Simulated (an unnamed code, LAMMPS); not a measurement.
# Amorphous polyfuran (as short chains C26O6H18) at 500 K (150 atoms): cheaper and dearer calculations compared, part 3 of 4

One fixed geometry of amorphous polyfuran (as short chains C26O6H18) at 500 K (150 atoms) is solved on a ladder of settings. A setting counts as converged where the r.m.s. difference of forces stays under 1 % of the r.m.s. force.

unnamed code; Kohn-Sham DFT, PBE+D3(BJ), PAW (set soft_2), plane waves.

The cell: 78 C, 18 O and 54 H. The network of contacts between molecules at the start is that of the classical potential that made the cell. The density was typed from a rule of thumb and may lie off the real one at this temperature. Only the Γ point is sampled in the main run, in a cell whose shortest periodic width is 12 Å.

So far. Step 6 (Cutoff 350 eV): Forces differ from the reference by 23 meV/Å r.m.s., 1.8 % of their size, over a tolerance of 1 %; the energy by +27 meV/atom and the pressure by +0.19 GPa. Step 7 (Functional r2SCAN+D3(BJ) (500 eV)): Forces differ from the reference by 138 meV/Å r.m.s., 11 % of their size; the pressure by -2.0 GPa and the gap by +0.087 eV. It took 62 s and 11 cycles; the reference's time can't be set against it, since the two runs asked for unlike analyses.

### Step 8. Support functions medium

The cell is solved in localised support functions. Besides, the program derives a nominal cutoff of 464 eV for this run, against the reference's 420.

This step: Kohn-Sham DFT, PBE+D3(BJ), PAW (set soft_2), localised support functions (medium) (unnamed code).

The input, input.yaml:

```yaml
crystal:
  lattice:
    - [12.1995, 0.0, 0.0]
    - [0.0, 12.1995, 0.0]
    - [0.0, 0.0, 12.1995]
  atoms:
    [... the 150 atom lines of step 3 ...]
kpoints:
  mp_grid: { grid: [1, 1, 1] }
hamiltonian:
  xc: pbe
  dispersion: d3bj
scf:
  occupations: { method: fixed }
  eigensolver: { kind: { support_functions: { accuracy: medium } } }
  max_iter: 150
output:
  forces: true
  stress: true
  populations: true
  dos:
    method: { smearing: { sigma: 0.15 } }
    de: 0.1
    projected: { site_lists: { C: [C], H: [H], O: [O] } }
  eigenvalues: true
```

Run with:

```
> dft run input.yaml --threads 4 --pin off --max-ram 8192MiB --backend cpu --events-out ev --progress --plain --runs-dir out
```

Numbers of over 12 decimals in the logs are rounded to 6 here.

What it wrote:

```text
Warning: scf.eigensolver.kind.support_functions: disabling space-group detection — the functions' gradient is summed over unrotated k-points, so no spatial operation reduces the k-mesh or symmetrises the density; time reversal is kept, so that k and −k are solved as one point where they differ and the mesh holds both, and exact exchange and, on two spinor components, a DFT+U term hold to it where the run has them: [...]
Warning: basis.ecutwfc = 464 eV, auto-derived: no grid that the accuracy of the support functions lays serves the files at the lower one that their records recommend; a deck with other species or settings can derive another value
settings of this run that can trade accuracy for cost: scf.eigensolver.kind.support_functions [...]
[...]
Crystal: 150 atoms, lattice volume = 1815.625 Å³
Basis set: ecut = 464 eV, 41347 PW (Γ), exchange–correlation on 180×180×180 points (8 copies of the dense FFT grid, shifted against one another)
Bands: 285, of which v1, the nominal top of the filled ones, is band 237 counted from 1 (236 counted from 0)
Symmetry: 1 space group operations
k-points: 1
[...]
SCF iter   1: F=—  HF=-30697.294061 eV  |F-HF|=—  |Δ(HF+E_count)|=         —  Δρ=1.30e-1  dr2=4.20e2  ethr=1.00e-1
[...]
SCF iter  14: F=—  HF=-30619.304093 eV  |F-HF|=—  |Δ(HF+E_count)|=   7.24e-4  Δρ=9.83e-6  dr2=3.30e-6  ethr=4.32e-9  κ⁻¹=3.5e-5(r=7)
SCF iter  15: F=-30619.304704 eV  HF=-30619.304705 eV  |F-HF|=2.89e-7  |Δ(HF+E_count)|=   6.12e-4  Δρ=5.92e-6  dr2=1.09e-6  ethr=6.96e-10
SCF 1 converged in 15 iterations: F = -30619.315512 eV  dr2 = 1.09e-6
[...]
output.dos: on the support functions the solved levels are converged up to 4.398 eV from the Fermi level, so that the curves end at 3.537 eV, below the run's highest bands: a larger scf.n_extra_bands or scf.max_iter (beside forces or a stress its default or more) can extend them
SCF converged after 15 iterations
Stability not checked: this state was not tested for a lower state beside it, because the mixer in use, unlike msr1, does not test its closes by its own steps (another_mixer; see scf.mixing.algorithm and scf.lower_state_search)
Free energy (F): -30619.315512 eV
[...]
Internal energy: -30619.315512 eV  (E = F + TS)
E sigma→0 (E₀):  -30619.315512 eV
Fermi energy:    1.358978 eV
[...]
Σ components = -30619.315512   (vs F -30619.315512, Δ=0.00e0)
--- Forces (eV/Å), atoms counted from 1 ---
  atom   1  C      2.12754680    -0.51730487     2.59444717
  atom   2  C      1.42775066    -0.26650499     2.13249266
  atom   3  C     -0.56237118     3.63616805    -1.25999669
  atom   4  C     -1.82568785    -3.77013861     0.06831552
[...]
atom 150  H      0.02187480     0.21339923    -0.71440728
  max |Σ_I F_I| component: 2.15e-3 eV/Å
--- Stress (GPa, compression-positive) ---
        2.465988      -0.356938       0.010112
       -0.356940       3.270017       1.450804
        0.010112       1.450802       0.397692
  P = ⅓ Tr σ = 2.0446 GPa (20.446 kbar)
--- Band table (eV) ---
[...]
--- Löwdin populations: 150 sites ---
  site symbol       q [e]
     0      C      4.4331
     1      C      3.7712
     2      C      4.2072
[...]
149      H      0.7891
  spilling = 0.012560 (of n_electrons = 474.000000)
[...]
```

Run time: 2.9 min. Hardware: 4 threads of Arm Neoverse V2, shared host; peak memory 4 GiB; 11 min of CPU time.

The program notes that the band table was not solved further than the SCF left it and it switched symmetry off.

Keys that differ from the reference: support_functions.accuracy = "medium" and scf.max_iter = 150.

Forces differ from the reference by 4.3 meV/Å r.m.s., 0.33 % of their size, within a tolerance of 1 %; the energy by -4.0 meV/atom and the pressure by -0.020 GPa. It took 2.9 min and 15 cycles; the reference's time can't be set against it, since the two runs asked for unlike analyses.

### Step 9. Own harder PAW set (930 eV)

Another set of potentials is tried, to see how much of the result hangs on them. Both sets freeze the same number of core electrons. Besides, the cutoff goes from 420 to 930 eV.

This step: Kohn-Sham DFT, PBE+D3(BJ), PAW (dft set), plane waves (unnamed code).

input.yaml, the sections that differ from step 8:

```yaml
hamiltonian:
  xc: pbe
  dispersion: d3bj
  pseudopotentials: { kind: paw, source: dft }
scf:
  occupations: { method: fixed }
output:
  forces: true
  stress: true
  populations: true
  dos:
    method: { smearing: { sigma: 0.08 } }
    de: 0.1
    projected: { site_lists: { C: [C], H: [H], O: [O] } }
  eigenvalues: true
# crystal, kpoints: as in step 8
```

What it wrote:

```text
[...]
Crystal: 150 atoms, lattice volume = 1815.625 Å³
Basis set: ecut = 930 eV, 116921 PW (Γ), exchange–correlation on 288×288×288 points (8 copies of the dense FFT grid, shifted against one another)
Bands: 387, of which v1, the nominal top of the filled ones, is band 237 counted from 1 (236 counted from 0)
Symmetry: 1 space group operations
[...]
k-points: 1
[...]
SCF iter   1: F=—  HF=-30749.583714 eV  |F-HF|=—  |Δ(HF+E_count)|=         —  Δρ=1.32e-1  dr2=4.26e2  ethr=3.10e-3  ⟨swp⟩=5.0  Hψ=1604  notcnv=0  defer=147
[...]
SCF iter  12: F=—  HF=-30618.932574 eV  |F-HF|=—  |Δ(HF+E_count)|=   7.84e-7  Δρ=4.82e-6  dr2=4.99e-7  ethr=3.73e-10  ⟨swp⟩=2.0  Hψ=472  notcnv=0  defer=143
SCF iter  13: F=-30618.932574 eV  HF=-30618.932574 eV  |F-HF|=3.55e-8  |Δ(HF+E_count)|=   1.25e-7  Δρ=1.91e-6  dr2=7.08e-8  ethr=2.11e-11  ⟨swp⟩=21.0  Hψ=3622  notcnv=0
SCF 1 converged in 13 iterations: F = -30618.932574 eV  dr2 = 7.08e-8
[...]
SCF converged after 13 iterations
Free energy (F): -30618.932574 eV
[...]
Internal energy: -30618.932574 eV  (E = F + TS)
E sigma→0 (E₀):  -30618.932574 eV
Fermi energy:    1.370139 eV
[...]
Σ components = -30618.932574   (vs F -30618.932574, Δ=0.00e0)
--- Forces (eV/Å), atoms counted from 1 ---
  atom   1  C      2.11748822    -0.52273102     2.59131298
  atom   2  C      1.46484589    -0.28953936     2.14398087
  atom   3  C     -0.55032422     3.62806687    -1.25450194
  atom   4  C     -1.83147609    -3.76933148     0.06467328
[...]
atom 150  H      0.01639750     0.21647536    -0.71444054
  max |Σ_I F_I| component: 1.48e-4 eV/Å
--- Stress (GPa, compression-positive) ---
        2.513792      -0.366074       0.009071
       -0.366074       3.339282       1.439744
        0.009071       1.439744       0.444137
  P = ⅓ Tr σ = 2.0991 GPa (20.991 kbar)
--- Band table (eV) ---
[...]
--- Löwdin populations: 150 sites ---
  site symbol       q [e]
     0      C      4.4181
     1      C      3.7639
     2      C      4.2003
[...]
149      H      0.7944
  spilling = 0.012583 (of n_electrons = 474.000000)
```

Elapsed: 2.2 min, on 4 threads; peak memory 6.7 GiB; 8.7 min of CPU time.

Keys that differ from the reference: hamiltonian.pseudopotentials.kind = "paw" and hamiltonian.pseudopotentials.source = "dft".

Forces differ from the reference by 15 meV/Å r.m.s., 1.2 % of their size; the pressure by +0.034 GPa. It took 2.2 min and 13 cycles; the reference's time can't be set against it, since the two runs asked for unlike analyses.

### Step 10. A repeat

The input is that of the reference in all keys that bear on the result, so the run is a repeat.

This step: Kohn-Sham DFT, PBE+D3(BJ), PAW (set soft_2), plane waves (unnamed code).

Changes to input.yaml since step 9:

```diff
@@ -12,3 +12,2 @@
   dispersion: d3bj
-  pseudopotentials: { kind: paw, source: dft }
 scf:
@@ -20,3 +19,3 @@
   dos:
-    method: { smearing: { sigma: 0.08 } }
+    method: { smearing: { sigma: 0.15 } }
     de: 0.1
```

What it wrote:

```text
[...]
Crystal: 150 atoms, lattice volume = 1815.625 Å³
Basis set: ecut = 420 eV, 35513 PW (Γ), exchange–correlation on 180×180×180 points (8 copies of the dense FFT grid, shifted against one another)
Bands: 387, of which v1, the nominal top of the filled ones, is band 237 counted from 1 (236 counted from 0)
Symmetry: 1 space group operations
[...]
k-points: 1
[...]
SCF iter   1: F=—  HF=-30619.123073 eV  |F-HF|=—  |Δ(HF+E_count)|=         —  Δρ=1.08e-2  dr2=2.01e0  ethr=1.77e-3  ⟨swp⟩=5.0  Hψ=1354  notcnv=0  defer=148
[...]
SCF iter  10: F=—  HF=-30618.710827 eV  |F-HF|=—  |Δ(HF+E_count)|=   1.39e-7  Δρ=2.47e-6  dr2=1.41e-7  ethr=1.66e-10  ⟨swp⟩=2.0  Hψ=476  notcnv=0  defer=141
SCF iter  11: F=-30618.710827 eV  HF=-30618.710827 eV  |F-HF|=1.22e-8  |Δ(HF+E_count)|=   1.01e-8  Δρ=9.99e-7  dr2=2.16e-8  ethr=2.11e-11  ⟨swp⟩=20.0  Hψ=2722  notcnv=0
SCF 1 converged in 11 iterations: F = -30618.710827 eV  dr2 = 2.16e-8
[...]
SCF converged after 11 iterations
Free energy (F): -30618.710827 eV
[...]
Internal energy: -30618.710827 eV  (E = F + TS)
E sigma→0 (E₀):  -30618.710827 eV
Fermi energy:    1.359882 eV
[...]
Σ components = -30618.710827   (vs F -30618.710827, Δ=0.00e0)
--- Forces (eV/Å), atoms counted from 1 ---
  atom   1  C      2.11962783    -0.52076985     2.59179167
  atom   2  C      1.43093010    -0.26799964     2.13308184
  atom   3  C     -0.56844304     3.64308092    -1.26236384
  atom   4  C     -1.82074039    -3.76760789     0.06875502
[...]
atom 150  H      0.01303616     0.21869075    -0.71443117
  max |Σ_I F_I| component: 6.77e-5 eV/Å
--- Stress (GPa, compression-positive) ---
        2.485303      -0.362997       0.009009
       -0.362997       3.296149       1.450006
        0.009009       1.450005       0.413411
  P = ⅓ Tr σ = 2.0650 GPa (20.650 kbar)
--- Band table (eV) ---
[...]
--- Löwdin populations: 150 sites ---
  site symbol       q [e]
     0      C      4.4333
     1      C      3.7712
     2      C      4.2073
[...]
149      H      0.7890
  spilling = 0.012562 (of n_electrons = 474.000000)
```

The job ended after 25 s (4 threads; peak memory 2.3 GiB).

Forces differ from the reference by 0 meV/Å r.m.s., 0 % of their size.

### Step 11. Cost against change

Differences are against the plane-wave reference (Kohn-Sham DFT, PBE+D3(BJ), PAW (set soft_2), plane waves), whose r.m.s. force component is 1.30 eV/Å. Energies are set beside the reference only for runs with its functional, potentials and electron count. The program adds a Pulay correction for the finite basis to its stress, so pressure follows the cutoff otherwise than in a code without one. Times are for 4 threads of Arm Neoverse V2, shared host. The reference's time includes ELF and grids, which some other runs skip.

| run | Δ force, r.m.s. (meV/Å) | share of r.m.s. force (%) | Δ energy (meV/atom) | Δ pressure (GPa) | Δ gap (eV) | cycles | time | host memory (GiB) |
| --- | --- | --- | --- | --- | --- | --- | --- | --- |
| reference | - | - | - | - | - | 11 | 27 s | 2.3 |
| charge -1 (smearing 0.025 eV, spin polarised) | 93.9 | 7.23 | - | - | - | 32 | 1.8 min | 3.8 |
| k-mesh 2×2×2 | 11.9 | 0.920 | -0.119 | -4.0e-4 | -0.0682 | 11 | 4.2 min | 5.7 |
| cutoff 350 eV | 22.8 | 1.75 | 27.2 | 0.188 | 6.0e-4 | 11 | 20 s | 1.7 |
| functional r2SCAN+D3(BJ) (500 eV) | 138 | 10.7 | - | -1.99 | 0.0875 | 11 | 62 s | 4.6 |
| support functions medium | 4.25 | 0.327 | -4.03 | -0.0204 | -1.0e-4 | 15 | 2.9 min | 4.0 |
| own harder PAW set (930 eV) | 15.4 | 1.18 | - | 0.0341 | -0.0012 | 13 | 2.2 min | 6.7 |
| repeat of the reference | 0 | 0 | 0 | 0 | 0 | 11 | 25 s | 2.3 |

### Step 12. What the reference run shows

With the settings judged, the reference run is read for its physics.

Neighbours are counted within 1.85 Å (C-C), 1.34 Å (C-H), 1.73 Å (C-O).

Length of the force by element and coordination:

| element | coordination | atoms | mean length of the force (eV/Å) | spread | least | most |
| --- | --- | --- | --- | --- | --- | --- |
| C | all | 78 | 2.40 | 0.939 | 0.557 | 4.44 |
| C | 3 | 72 | 2.37 | 0.925 | 0.557 | 4.44 |
| C | 4 | 6 | 2.78 | 1.02 | 1.19 | 4.35 |
| H | all | 54 | 1.13 | 0.736 | 0.140 | 4.00 |
| O | all | 18 | 2.60 | 1.12 | 0.682 | 4.65 |

Löwdin charges by element and coordination (they lack the spilled electrons, 0.040 e an atom on average):

| element | coordination | atoms | mean charge (e) | spread | least | most |
| --- | --- | --- | --- | --- | --- | --- |
| C | all | 78 | -0.0233 | 0.227 | -0.496 | 0.266 |
| C | 3 | 72 | 0.0134 | 0.196 | -0.210 | 0.266 |
| C | 4 | 6 | -0.464 | 0.0198 | -0.496 | -0.433 |
| H | all | 54 | 0.207 | 0.014 | 0.171 | 0.250 |
| O | all | 18 | -0.191 | 0.0199 | -0.237 | -0.169 |

States in the cell by windows of 1 eV, zero at the Fermi level; the larger projections on atomic orbitals stand beside the total:

| from (eV) | to (eV) | total | C p | O p | H s | C s |
| --- | --- | --- | --- | --- | --- | --- |
| -14 | -13 | 11.3 | 3.8 | 1.1 | 1.2 | 4.9 |
| -13 | -12 | 6.4 | 1.8 | 1.0 | 0.7 | 2.7 |
| -12 | -11 | 23.7 | 11.7 | 4.0 | 1.9 | 5.5 |
| -11 | -10 | 25.3 | 11.6 | 4.9 | 2.6 | 5.7 |
| -10 | -9 | 38.6 | 18.3 | 6.7 | 5.5 | 5.3 |
| -9 | -8 | 12.4 | 6.8 | 3.1 | 1.0 | 1.1 |
| -8 | -7 | 38.0 | 21.5 | 12.0 | 2.5 | 1.4 |
| -7 | -6 | 48.1 | 28.8 | 7.8 | 8.8 | 1.8 |
| -6 | -5 | 59.3 | 35.3 | 11.5 | 9.9 | 1.0 |
| -5 | -4 | 36.6 | 19.1 | 11.9 | 3.7 | 0.4 |
| -4 | -3 | 18.7 | 13.9 | 4.4 | 0.1 | 0.1 |
| -3 | -2 | 33.5 | 25.8 | 7.0 | 0.3 | 0.1 |
| -2 | -1 | 7.8 | 7.3 | 0.2 | 0.2 | 0.0 |
| -1 | 0 | 11.4 | 10.8 | 0.2 | 0.2 | 0.1 |
| 0 | 1 | 0.6 | 0.6 | 0.0 | 0.0 | 0.0 |
| 1 | 2 | 6.0 | 4.7 | 1.0 | 0.1 | 0.0 |
| 2 | 3 | 12.7 | 9.9 | 1.6 | 0.4 | 0.2 |
| 3 | 4 | 25.9 | 15.4 | 1.3 | 3.2 | 1.3 |
| 4 | 5 | 35.3 | 15.2 | 1.3 | 5.4 | 2.6 |

With fixed occupations the program's Fermi level is the highest filled level; weight inside the gap is the broadening of levels at its edges.

Between -25 and -14 eV lie 102 more states.

The levels nearest the highest filled one (over half full), pooled over k-points and spins:

| level less the highest filled one (eV) | occupation |
| --- | --- |
| -0.747 | 2 |
| -0.550 | 2 |
| -0.483 | 2 |
| -0.443 | 2 |
| -0.227 | 2 |
| 0 | 2 |
| 1.62 | 0 |
| 1.65 | 0 |
| 1.79 | 0 |
| 2.24 | 0 |
| 2.26 | 0 |
| 2.29 | 0 |

Valence density in the ab plane at fractional z = 0.470, with atoms of C and H and O within 0.2 Å of it. It is the smooth field of the valence electrons, not physical close to the nuclei.

Ten steps, logarithmic in the rise over the least value, from '0' (0.0 e/Å³) to '9' (6.3 e/Å³), each cell a mean:
```
3212477766776554210122100000000123
0013699865666665310000000000000001
0002578754567643100000000001111000
2222356766677531000001111124542101
6764467777777531000124433456653114
9987677655567531000246666677653236
8987776422245420000135677777764346
7655665310011100000024677556776666
6545665421000000011124677656666667
6665665432000000134445677789754445
5555443321000000245666655689742123
3433211100000000124676532356421012
2221000000000000013566420112110001
1100011100000000001233200001111111
0000135432110000001111000013444321
0000257654322100123210000124676532
1000246776543210134431000024677653
3100136776543211134543100012467765
3211246665433211234554310001356775
2101245665444321135676421000245664
1000135677654310135677531000123432
1100123567653100023566531000012222
4210012467642100012466521000011234
5311123467754221111345420000001245
```
Columns run along a (12.2 Å), rows up along b (12.2 Å). Atoms in or near the plane, at fractional coordinates: C at (0.60, 0.14), C at (0.87, 0.32), C at (0.92, 0.22), H at (0.00, 0.01), C at (0.23, 0.29), C at (0.27, 0.11), C at (0.28, 0.99), C at (0.33, 0.82), C at (0.21, 0.82), O at (0.18, 0.92), C at (0.14, 0.73), O at (0.03, 0.75), C at (0.69, 0.72), H at (0.19, 0.36).

ELF in the ab plane at fractional z = 0.470, with atoms of C and H and O within 0.2 Å of it. It is the smooth field of the valence electrons, not physical close to the nuclei.

Values in units of 1e-1, 13 rows by 16 columns, each cell a mean:
```
4.3 3.4 7.8 6.6 4.5 7.2 6.9 9.0 1.8 2.4 2.7 0.5 0.1 0.2 1.6 5.8
1.4 1.7 5.6 6.1 3.7 6.8 6.0 4.0 0.9 0.9 1.1 0.2 3.9 7.5 2.4 0.4
8.1 4.3 6.0 4.4 7.5 4.9 6.9 1.4 1.3 8.8 8.5 4.5 6.2 8.6 3.8 3.7
6.4 6.0 5.0 4.5 1.8 8.1 9.3 2.3 0.9 6.4 7.0 4.8 5.9 6.8 3.9 4.4
5.7 3.9 7.2 5.6 2.3 1.1 1.4 1.9 4.0 1.7 5.6 6.0 3.6 5.6 6.8 5.7
7.0 7.1 6.2 8.0 6.3 0.3 0.2 6.9 9.2 6.1 7.5 4.7 7.1 7.0 2.0 4.0
6.8 4.4 1.0 1.3 0.5 0.1 0.0 1.5 5.0 8.5 6.9 1.0 4.8 4.2 0.4 1.5
1.0 0.7 4.9 6.4 1.5 0.3 0.4 0.1 1.2 4.8 4.2 0.3 1.8 3.1 3.2 1.7
0.3 1.2 8.6 8.7 5.8 5.0 2.2 1.0 6.8 5.8 0.9 0.5 6.4 7.1 5.2 4.6
2.0 0.4 4.8 5.8 5.5 5.2 2.2 1.6 7.3 6.5 3.8 0.6 2.7 6.4 7.1 5.5
1.2 0.7 5.2 6.9 4.4 3.3 3.5 1.3 6.9 6.9 7.3 2.7 0.4 4.2 6.1 4.1
1.4 0.4 2.9 6.4 4.8 4.8 1.6 0.5 4.3 4.3 5.1 1.6 0.1 2.2 3.1 1.8
9.0 1.1 1.2 3.5 6.4 5.1 1.8 1.6 1.4 5.8 6.0 1.8 0.1 1.4 4.1 8.5
```
Columns run along a (12.2 Å), rows up along b (12.2 Å). Atoms in or near the plane, at fractional coordinates: C at (0.60, 0.14), C at (0.87, 0.32), C at (0.92, 0.22), H at (0.00, 0.01), C at (0.23, 0.29), C at (0.27, 0.11), C at (0.28, 0.99), C at (0.33, 0.82), C at (0.21, 0.82), O at (0.18, 0.92), C at (0.14, 0.73), O at (0.03, 0.75), C at (0.69, 0.72), H at (0.19, 0.36).

Mean Löwdin charges: C -0.02, H +0.21, O -0.19 e (they miss 1.3 % of the electrons, so they add up to more than the cell's charge). The largest share in the top eV of filled states is C p (96 % of the projected weight), and in the lowest eV of empty states C p (80 % of the projected weight).

(Part 3 of 4 ends here.)

[Logs are printed without paths, hosts, clocks, repeated set-up lines and the standing remarks that a program may print on its own settings, such as how far it seeks lower states.]

[Hosts, paths, dates, database ids (printed as entryN), source tags and the programs' standing remarks are cut or masked in the printed files.]
